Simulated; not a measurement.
**How much does S in Ni(111), 2x2 scatter?**

Aim: the resistance that S in Ni(111), 2x2 adds to the host.

Program: an electronic-structure code. Level of theory: plane-wave DFT, PBE, PAW files, collinear spin; ballistic transport by layer matching (Landauer), zero bias; PAW set soft_1. Results are calculated unless marked as measured.

**1. Set-up**

The cell holds 44 atoms: 43 Ni and 1 S. Its edges and angles: a = 4.984 Å, b = 4.984 Å, c = 22.427 Å, α = 86.8°, β = 93.2°, γ = 120.0°. It derives from Ni. Regions: lead, 24 atoms (24 Ni); scattering region, 20 atoms (19 Ni and 1 S). The structure is stacked along c, and the current runs across the ab planes.

**2. Transmission at ideal sites**

The defect sits in one plane of the supercell, all atoms on ideal sites; the layers about the cell's end are the lead. The mesh across the current, 12×12, is finer than the density's, because channels open and close sharply across the zone. Energies from -0.1 to 0.1 eV in steps of 0.05 eV are too few for the program's thermal sum, so it prints no conductance; for a metal the transmission near the Fermi level serves, at a fraction of the cost.

Input file input.yaml:

```yaml
crystal:
  lattice:
    - [4.9836885938, 0.0, 0.0]
    - [-2.4918442969, 4.3160009268, 0.0]
    - [-1.2459221485, 0.7193334878, 22.3804058349]
  atoms:
    - { symbol: Ni, position: [0.0075757576, 0.9924242424, 0.0454545455], spin: 1.0 }
    - { symbol: Ni, position: [0.0075757576, 0.4924242424, 0.0454545455], spin: 1.0 }
    - { symbol: Ni, position: [0.5075757576, 0.9924242424, 0.0454545455], spin: 1.0 }
    - { symbol: Ni, position: [0.5075757576, 0.4924242424, 0.0454545455], spin: 1.0 }
    - { symbol: Ni, position: [0.1893939394, 0.3106060606, 0.1363636364], spin: 1.0 }
    - { symbol: Ni, position: [0.1893939394, 0.8106060606, 0.1363636364], spin: 1.0 }
    - { symbol: Ni, position: [0.6893939394, 0.3106060606, 0.1363636364], spin: 1.0 }
    - { symbol: Ni, position: [0.6893939394, 0.8106060606, 0.1363636364], spin: 1.0 }
    - { symbol: Ni, position: [0.3712121212, 0.1287878788, 0.2272727273], spin: 1.0 }
    - { symbol: Ni, position: [0.3712121212, 0.6287878788, 0.2272727273], spin: 1.0 }
    - { symbol: Ni, position: [0.8712121212, 0.1287878788, 0.2272727273], spin: 1.0 }
    - { symbol: Ni, position: [0.8712121212, 0.6287878788, 0.2272727273], spin: 1.0 }
    - { symbol: Ni, position: [0.053030303, 0.946969697, 0.3181818182], spin: 1.0 }
    - { symbol: Ni, position: [0.053030303, 0.446969697, 0.3181818182], spin: 1.0 }
    - { symbol: Ni, position: [0.553030303, 0.946969697, 0.3181818182], spin: 1.0 }
    - { symbol: Ni, position: [0.553030303, 0.446969697, 0.3181818182], spin: 1.0 }
    - { symbol: Ni, position: [0.2348484848, 0.2651515152, 0.4090909091], spin: 1.0 }
    - { symbol: Ni, position: [0.2348484848, 0.7651515152, 0.4090909091], spin: 1.0 }
    - { symbol: Ni, position: [0.7348484848, 0.2651515152, 0.4090909091], spin: 1.0 }
    - { symbol: Ni, position: [0.7348484848, 0.7651515152, 0.4090909091], spin: 1.0 }
    - { symbol: S, position: [0.4166666667, 0.0833333333, 0.5] }
    - { symbol: Ni, position: [0.4166666667, 0.5833333333, 0.5], spin: 1.0 }
    - { symbol: Ni, position: [0.9166666667, 0.0833333333, 0.5], spin: 1.0 }
    - { symbol: Ni, position: [0.9166666667, 0.5833333333, 0.5], spin: 1.0 }
    - { symbol: Ni, position: [0.0984848485, 0.9015151515, 0.5909090909], spin: 1.0 }
    - { symbol: Ni, position: [0.0984848485, 0.4015151515, 0.5909090909], spin: 1.0 }
    - { symbol: Ni, position: [0.5984848485, 0.9015151515, 0.5909090909], spin: 1.0 }
    - { symbol: Ni, position: [0.5984848485, 0.4015151515, 0.5909090909], spin: 1.0 }
    - { symbol: Ni, position: [0.2803030303, 0.2196969697, 0.6818181818], spin: 1.0 }
    - { symbol: Ni, position: [0.2803030303, 0.7196969697, 0.6818181818], spin: 1.0 }
    - { symbol: Ni, position: [0.7803030303, 0.2196969697, 0.6818181818], spin: 1.0 }
    - { symbol: Ni, position: [0.7803030303, 0.7196969697, 0.6818181818], spin: 1.0 }
    - { symbol: Ni, position: [0.4621212121, 0.0378787879, 0.7727272727], spin: 1.0 }
    - { symbol: Ni, position: [0.4621212121, 0.5378787879, 0.7727272727], spin: 1.0 }
    - { symbol: Ni, position: [0.9621212121, 0.0378787879, 0.7727272727], spin: 1.0 }
    - { symbol: Ni, position: [0.9621212121, 0.5378787879, 0.7727272727], spin: 1.0 }
    - { symbol: Ni, position: [0.1439393939, 0.8560606061, 0.8636363636], spin: 1.0 }
    - { symbol: Ni, position: [0.1439393939, 0.3560606061, 0.8636363636], spin: 1.0 }
    - { symbol: Ni, position: [0.6439393939, 0.8560606061, 0.8636363636], spin: 1.0 }
    - { symbol: Ni, position: [0.6439393939, 0.3560606061, 0.8636363636], spin: 1.0 }
    - { symbol: Ni, position: [0.3257575758, 0.1742424242, 0.9545454545], spin: 1.0 }
    - { symbol: Ni, position: [0.3257575758, 0.6742424242, 0.9545454545], spin: 1.0 }
    - { symbol: Ni, position: [0.8257575758, 0.1742424242, 0.9545454545], spin: 1.0 }
    - { symbol: Ni, position: [0.8257575758, 0.6742424242, 0.9545454545], spin: 1.0 }
magnetization:
  spin_polarized: true
kpoints:
  mp_grid: { grid: [5, 5, 1] }
hamiltonian:
  xc: pbe
  pseudopotentials: { kind: paw, paw: { folder: soft_1 } }
scf:
  occupations: { method: fermi_dirac, width: 0.1 }
output:
  transmission: { leads: [[0, 4]], kmesh: [12, 12], e_range: [-0.1, 0.1], de: 0.05 }
  write_potential: true
  write_density: true
  volumetric_format: npy
  elf: true
```

Started as:

```sh
dft run input.yaml --threads 4 --pin off --max-ram 15360MiB --backend cpu --events-out ev --progress --plain --runs-dir out
```

Numbers of over 12 decimals in the logs are rounded to 6 here.

Log:

```text
Engine: dft, aarch64-unknown-linux-gnu
Pseudopotentials: kind: paw
Pseudopotential: Ni, paw, valence charge 18, recommended cutoff 420 eV (normal), soft_1/Ni.paw
Pseudopotential: S, paw, valence charge 6, recommended cutoff 420 eV (normal), soft_1/S.paw
Functional definition: PBE
  parameter kappa = 0.804
  parameter beta = 0.066725
  exchange = pbe_x(kappa = kappa, mu = beta*pi^2/3)
  correlation = pbe_c(beta = beta)
Crystal: 44 atoms, lattice volume = 481.394 Å³
Basis set: ecut = 420 eV, 9399 PW (Γ)
Bands: 494, of which v1, the nominal top of the filled ones, is band 390 counted from 1 (389 counted from 0)
Symmetry: 4 space group operations
Space group: C2/m (ITA 12), of the structure as read, at distance tolerance 7.8e-5 Å
Magnetic group: BNS 12.58 (UNI 65), of the structure as read, at distance tolerance 7.8e-5 Å
k-points: 9 of 25
Non-local potential: Ni, projectors of the file, l = 0: 3, l = 1: 2, l = 2: 3, l = 3: 1
Non-local potential: S, projectors of the file, l = 0: 2, l = 1: 2, l = 2: 1
PAW form: soft (Blöchl's): semilocal exchange-correlation on the pseudo side does not see the compensation charge
PAW one-centre angular grid: Ni, 590 points (default); XC on 64 Gauss nodes
PAW one-centre angular grid: S, 110 points (default); XC on 64 Gauss nodes
Initial density: superposition of atomic densities (chi_scale 0.1, normalization cell, long waves 86 % of neutral atoms (reshape's long-wave potential 1.86 eV rms, cloud 2.29 Å wide))
Starting moments: Σ|m| = 43 μB on 43 of 44 sites
Initial wavefunctions: pseudopotential atomic-orbital guess
Functional: x = pbe(κ = 0.804, μ = 0.219515), c = pbe(β = 0.066725)
SCF iter   1: F=—  HF=-251979.241917 eV  |F-HF|=—  |Δ(HF+E_count)|=         —  Δρ=4.82e-2 (↑4.82e-2 ↓3.78e-2)  dr2=1.44e2  dr2_m=1.54e0  M=32.616 μB ∫|m|=34.836 μB  β_m=0.30  ethr=3.10e-3  ⟨swp⟩=4.9  Hψ=29716  notcnv=0  defer=240
Mixer restart at iter 1: flushing history
preconditioner: auto → Kerker (q_TF=auto, 2.957 Å⁻¹)  [metal: Δε(μ)=0.005 eV  Ē_g=8.732 eV  σ=0.100 eV  W_gap=0.01  n_scr=226 (ndim 8)  ℏωp=35.3 eV  f_vac=0.000  D(μ)=71.13/eV (n_scr^D=1090)]
spin=Collinear: Kerker preconditioning applied to the charge; magnetization (m = ρ↑ − ρ↓) channel mixes plain (no charge-response kernel on spin).
SCF iter   2: F=—  HF=-251982.583525 eV  |F-HF|=—  |Δ(HF+E_count)|=    3.34e0  Δρ=2.41e-2 (↑1.95e-2 ↓2.41e-2)  dr2=8.76e1  dr2_m=1.23e0  M=30.833 μB ∫|m|=33.363 μB  β_m=0.37  ethr=3.10e-3  ⟨swp⟩=2.0  Hψ=10586  notcnv=0  defer=1123
SCF iter   3: F=—  HF=-252001.165904 eV  |F-HF|=—  |Δ(HF+E_count)|=    1.86e1  Δρ=1.93e-2 (↑1.05e-2 ↓1.93e-2)  dr2=5.23e1  dr2_m=6.35e-1  M=29.160 μB ∫|m|=32.142 μB  β_m=0.33  ethr=3.10e-3  ⟨swp⟩=2.1  Hψ=9265  notcnv=0  defer=1125
[...]
transmission: 254 of 2494 steps passed
transmission: 502 of 2494 steps passed
[...]
transmission: 2494 of 2494 steps passed
SCF converged after 22 iterations
Magnetization: 27.3119 μB (403.6559 up, 376.3441 down)
Absolute magnetization: 30.9019 μB (∫|ρ↑−ρ↓|, with the PAW one-centre terms)
Spin contamination: 0.3048 ħ² per cell (⟨S²⟩ above its minimum at these occupations)
Per-site moments (μB) at R_I (Å): [(0.700961, 1.027886), (0.700554, 1.027886), (0.702461, 1.027886), (0.700961, 1.027886), (0.701263, 1.027886), (0.701852, 1.027886), (0.701852, 1.027886), (0.699495, 1.027886), (0.697244, 1.027886), (0.703891, 1.027886), (0.703891, 1.027886), (0.704374, 1.027886), (0.699797, 1.027886), (0.661366, 1.027886), (0.698245, 1.027886), (0.699797, 1.027886), (0.594441, 1.027886), (0.593538,  [...]
Free energy (F): -252010.891910 eV
Harris-Foulkes:  -252010.891910 eV  (|F-HF|=6.66e-9)
Internal energy: -252008.627051 eV  (E = F + TS)
E sigma→0 (E₀):  -252009.759481 eV
Entropy (-TS):   -2.264859 eV (-51.474 meV/atom)
Fermi energy:    17.816945 eV
--- Per-component energies (eV) ---
  E_band       = -12440.574375
  E_kinetic    = 14692.802430
  E_local      = -121309.012634  (includes V_loc(G=0)·N_el)
  E_nonlocal   = -5013.624529
  E_hartree    = 65636.552044
  E_xc         = -4940.464105
  E_vxc        = -6342.597952  (∫ρ·V_xc dr)
  E_paw        = -71835.171828  (= ΣΔE_a)
  E_vpaw       = -25741.290004  (= ΣTr[D̂ρ^β])
  E_aug_tail   = 0.047546  (compensation charges beyond the density's cutoff)
  E_ewald      = -129239.755976
  E_smearing   = -2.264859  (= −TS)
  E_closure    = 0.000000  (closes the sum)
  Σ components = -252010.891910   (vs F -252010.891910, Δ=0.00e0)
--- Band table (eV; the first three rows and the last of 18) ---
  k-point 0 ↑: bands = [... 386 lower, 17.2606, 17.2685, 17.2732, 17.2755, 17.2770, 17.2962, 17.2964, 17.2996, ... 100 higher]
  k-point 1 ↑: bands = [... 386 lower, 17.2059, 17.2094, 17.2212, 17.2217, 17.2366, 17.2635, 17.2652, 17.2880, ... 100 higher]
  k-point 2 ↑: bands = [... 386 lower, 17.1824, 17.1983, 17.2076, 17.2091, 17.2222, 17.2370, 17.2408, 17.2603, ... 100 higher]
  k-point 8 ↓: bands = [... 386 lower, 17.9826, 17.9854, 18.0012, 18.0028, 18.0147, 18.0337, 18.0556, 18.0604, ... 100 higher]
--- Transmission ---
  basis      : 199 plane waves across, 29 finite elements along
  points     : 43, standing for a mesh of 12 x 12
  energies   : 5 from -0.100000 to 0.100000 eV about the Fermi level, 0.050000 eV apart; the leads are filled to 0.000000 eV, and channels, transmission and decay are at 0.000000 eV
  crystal 0  : Ni4, at the sites [0, 4], period 2.0346 Å, over 20.35 Å; its Hamiltonian steps by up to 1.3 meV
    offset         : up to 0.0000 Å between an atom of the period and one for which it stands
    channels       : 2.604167e0 up, 7.013889e0 down
    conductance    : none, the energies end too early or step too widely for 300 K: set another output.transmission.e_range or a lower de, or, where they end at an eighth of basis.ecutwfc, a higher one
  junction   : crystal 0 to crystal 0, 0.69 to 21.04 Å
    transmission   : 1.497293e0 up, 4.130570e0 down
    conductance    : none, the energies end too early or step too widely for 300 K: set another output.transmission.e_range or a lower de, or, where they end at an eighth of basis.ecutwfc, a higher one
```

Run time: 14 min. Hardware: 4 threads of Arm Neoverse V1, shared host; peak memory 6.1 GiB; 53 min of CPU time.

This step gave:

```yaml
free_energy: -252010.8919 eV
energy_at_zero_smearing: -252009.7595 eV
fermi_energy: 17.82 eV
magnetization: 27.31 μB
absolute_magnetization: 30.90 μB
cell_area: 21.51 Å²
transmission_spin_up: 1.497
transmission_spin_down: 4.131
open_channels_spin_up: 2.604
open_channels_spin_down: 7.014
step_of_the_lead_s_potential: 1.3 meV
```

Per spin. Transmission, zone mean against energy, zero at the Fermi level:

| energy (eV) | T up | T down |
| --- | --- | --- |
| -0.1000 | 1.50 | 3.82 |
| -0.0500 | 1.51 | 3.88 |
| 0.0000 | 1.50 | 4.13 |
| 0.0500 | 1.49 | 4.19 |
| 0.1000 | 1.49 | 4.34 |

Per spin. Open channels, zone mean against energy, zero at the Fermi level:

| energy (eV) | lead up | lead down |
| --- | --- | --- |
| -0.1000 | 2.44 | 6.53 |
| -0.0500 | 2.52 | 6.51 |
| 0.0000 | 2.60 | 7.01 |
| 0.0500 | 2.60 | 6.82 |
| 0.1000 | 2.69 | 7.16 |

Transmission over k1 and k2. At 0.0000 eV from the Fermi level, spin up.

Values, 12 rows by 12 columns:
```
1.17 1.00 1.17 1.90 1.90 1.17 1.00 1.17 2.15 2.68 2.68 2.15
2.11 1.17 1.00 1.13 1.38 1.13 1.00 1.17 2.11 2.68 2.73 2.68
2.60 1.90 1.13 0.71 1.16 1.17 0.71 1.13 1.90 2.60 2.68 2.68
2.11 1.90 1.38 1.16 1.06 0.95 1.06 1.17 1.38 1.90 2.11 2.15
1.17 1.17 1.13 1.17 0.95 0.85 0.85 0.95 1.17 1.13 1.17 1.17
0.99 1.00 1.00 0.71 1.06 0.85 0.88 0.85 1.06 0.71 1.00 1.00
1.17 1.17 1.17 1.13 1.17 0.95 0.85 0.85 0.95 1.17 1.13 1.17
2.11 2.15 2.11 1.90 1.38 1.17 1.06 0.95 1.06 1.16 1.38 1.90
2.60 2.68 2.68 2.60 1.90 1.13 0.71 1.17 1.16 0.71 1.13 1.90
2.11 2.68 2.73 2.68 2.11 1.17 1.00 1.13 1.38 1.13 1.00 1.17
1.17 2.15 2.68 2.68 2.15 1.17 1.00 1.17 1.90 1.90 1.17 1.00
0.99 1.17 2.11 2.60 2.11 1.17 0.99 1.17 2.11 2.60 2.11 1.17
```
Columns: k1 (b1) from -0.5 to 0.417; rows upwards: k2 (b2) from -0.5 to 0.417.

Open channels over k1 and k2. At 0.0000 eV from the Fermi level, spin up.

Ten even steps from '_' (2.00) to '@' (4.00):
```
______++++______++++++++
++______++______++++++++
++++____++++____++++++++
++++++++__++__++++++++++
______++++@@@@++++______
__________@@++@@________
________++++@@@@++++____
++++++++++++__++__++++++
++++++++++____++++____++
++++++++++______++______
__++++++++______++++____
____++++++______++++++__
```
Columns: k1 (b1) from -0.5 to 0.417; rows upwards: k2 (b2) from -0.5 to 0.417.

Transmission over k1 and k2. At 0.0000 eV from the Fermi level, spin down.

Ten even steps from '0' (2.77) to '9' (5.93):
```
223663222882
233444332898
964322346988
264201024622
234216612432
223306960332
223421661243
222642010246
988964322346
289823344433
228822236632
222922222922
```
Columns: k1 (b1) from -0.5 to 0.417; rows upwards: k2 (b2) from -0.5 to 0.417.

Open channels over k1 and k2. At 0.0000 eV from the Fermi level, spin down.

Ten even steps from '0' (4.0) to '9' (10.0):
```
333663333883
333565333888
965366356988
366605066633
335656656533
333306660333
333565665653
333666050666
988965366356
388833356533
338833336633
333933333933
```
Columns: k1 (b1) from -0.5 to 0.417; rows upwards: k2 (b2) from -0.5 to 0.417.

Spin density in the ca plane at fractional y = 0.038, with atoms of Ni and S within 0.2 Å of it.

Values in e/Å³, 7 rows by 16 columns, each cell a mean:
```
0.0 0.1 0.1 0.0 0.0 0.0 0.0 0.1 0.6 0.0 0.0 0.0 0.0 0.1 0.9 0.0
0.0 0.1 0.1 0.0 0.0 0.0 0.0 0.0 0.1 0.0 0.0 0.0 0.0 0.0 0.0 0.0
0.0 0.0 0.0 0.1 0.2 0.0 0.0 0.0 0.0 0.0 0.1 0.0 0.0 0.0 0.1 0.0
0.0 0.0 0.0 0.0 0.1 0.0 0.0 0.0 0.0 0.0 0.0 0.0 0.0 0.1 1.1 0.0
0.0 0.2 0.2 0.0 0.0 0.0 0.0 0.0 0.0 0.0 0.0 0.0 0.0 0.0 0.2 0.0
0.0 0.0 0.0 0.1 0.1 0.0 0.0 0.0 0.0 0.0 0.1 0.0 0.0 0.0 0.0 0.0
0.0 0.0 0.0 0.1 0.2 0.0 0.0 0.0 0.0 0.0 0.0 0.0 0.0 0.0 0.5 0.0
```
Columns run along c (16.0 Å, from fractional 0.14 to 0.86 of the cell), rows up along a (5.0 Å). Atoms in or near the plane, at fractional coordinates: S at (0.50, 0.42), Ni at (0.50, 0.92), Ni at (0.77, 0.46), Ni at (0.77, 0.96).

ELF in the ca plane at fractional y = 0.038, with atoms of Ni and S within 0.2 Å of it. It is the smooth field of the valence electrons, not physical close to the nuclei.

Ten even steps from '0' (0.05) to '9' (0.96), each cell a mean:
```
22211211111111222222148511222222222211796212
12212541122222211221159611221122212211353112
11213531121111222222123211111112111121111111
12211211111211221111111111122111111112211211
22211112114521211111233321122111111111111121
11221122114521211112467752111112111211353112
22211111111211222114764675111122222211696212
12212321121112221125740376222222222211585112
11213641122112221124762574111112111121121121
12212321111111221113677762111112111112111211
22211111112321211111245421122111111112111211
12221222115621211111111111111112111121121121
12211112112311221122112111111112112211585112
```
Columns run along c (16.0 Å, from fractional 0.14 to 0.86 of the cell), rows up along a (5.0 Å). Atoms in or near the plane, at fractional coordinates: S at (0.50, 0.42), Ni at (0.50, 0.92), Ni at (0.77, 0.46), Ni at (0.77, 0.96).

Valence density in the ca plane at fractional y = 0.038, with atoms of Ni and S within 0.2 Å of it. It is the smooth field of the valence electrons, not physical close to the nuclei.

Values in e/Å³, 7 rows by 16 columns, each cell a mean:
```
 0  2  3  0  0  0  0  4 16  0  0  0  0  2 19  0
 0  3  3  0  1  0  0  1  3  0  1  0  1  0  1  0
 0  0  0  3  5  0  0  0  0  1  2  0  1  0  2  0
 0  1  1  1  2  0  0  1  1  0  0  0  0  2 24  1
 0  4  5  0  0  0  0  1  1  0  0  0  0  1  5  0
 0  1  1  1  2  0  0  0  1  1  2  0  1  0  0  0
 0  0  0  3  4  0  0  1  1  0  1  0  0  1 11  0
```
Columns run along c (16.0 Å, from fractional 0.14 to 0.86 of the cell), rows up along a (5.0 Å). Atoms in or near the plane, at fractional coordinates: S at (0.50, 0.42), Ni at (0.50, 0.92), Ni at (0.77, 0.46), Ni at (0.77, 0.96).

Nearest the Fermi level spin up passes 1.50 of 2.60 channels of the lower lead and spin down 4.13 of 7.01.

**3. Resistance at ideal sites**

This step: plane-wave DFT, PBE, PAW files, collinear spin; ballistic transport by layer matching (Landauer), zero bias; area resistance of the defect plane and resistivity an atomic per cent; PAW set soft_1.

This step gave:

```
area resistance                                                                                 : 0.4043 fΩ m²
T over the leads' mean channel count                                                            : 0.5946
spin asymmetry γ                                                                                : -0.4786 (R down - R up) / (R down + R up)
resistivity per at.% scaled from this dense plane, with the factor 3/4 for isotropic scattering : 5.962 µΩ cm
```

Averaged over the energies near the Fermi level, 59.5 % of the channels pass, which makes 0.404 fΩ m².

By hand, with means over the energies near the Fermi level: RA per spin = A (h/e²)(1/T − ½[1/N₁ + 1/N₂]); spin up: 21.51×10⁻²⁰ m² × 25 813 Ω × (1/1.498 − ½[1/2.576 + 1/2.576]) = 1.55 fΩ m²; spin down: 21.51×10⁻²⁰ m² × 25 813 Ω × (1/4.066 − ½[1/6.782 + 1/6.782]) = 0.547 fΩ m². The spins conduct in parallel, so 1/RA = 1/1.55 + 1/0.547 and RA = 0.404 fΩ m²; γ = (0.547 − 1.55)/(0.547 + 1.55) = -0.48.

**4. Results**

| Quantity | Value |
| --- | --- |
| share of channels that pass, rigid | 0.595 |
| area resistance, rigid | 0.404 fΩ m² |
| resistivity per at.% from the area resistance, times 3/4, rigid | 5.96 µΩ cm |

What this shows: The plane of defects adds 0.40 fΩ m². Scaled to one atomic per cent that is 7.9 µΩ cm as it stands and 6.0 with the factor 3/4 for isotropic scattering on a spherical Fermi surface; with the reflection in place of the resistance taken as linear in the density it would be 3.5. These are rough estimates of the dilute value, not bounds. One S in each 2x2 cell reflects 41 % of the lead's channels. The defect scatters spin up more strongly (asymmetry -0.48). The defects form a dense periodic sheet that scatters coherently, unlike a dilute random alloy. T and N are means over the solved energies nearest the Fermi level. One magnetic start was tried, and the two spins conduct in parallel without mixing.

[Logs are printed without paths, hosts, clocks, repeated set-up lines and the standing remarks that a program may print on its own settings, such as how far it seeks lower states.]

[Hosts, paths, dates, database ids (printed as entryN), source tags and the programs' standing remarks are cut or masked in the printed files.]
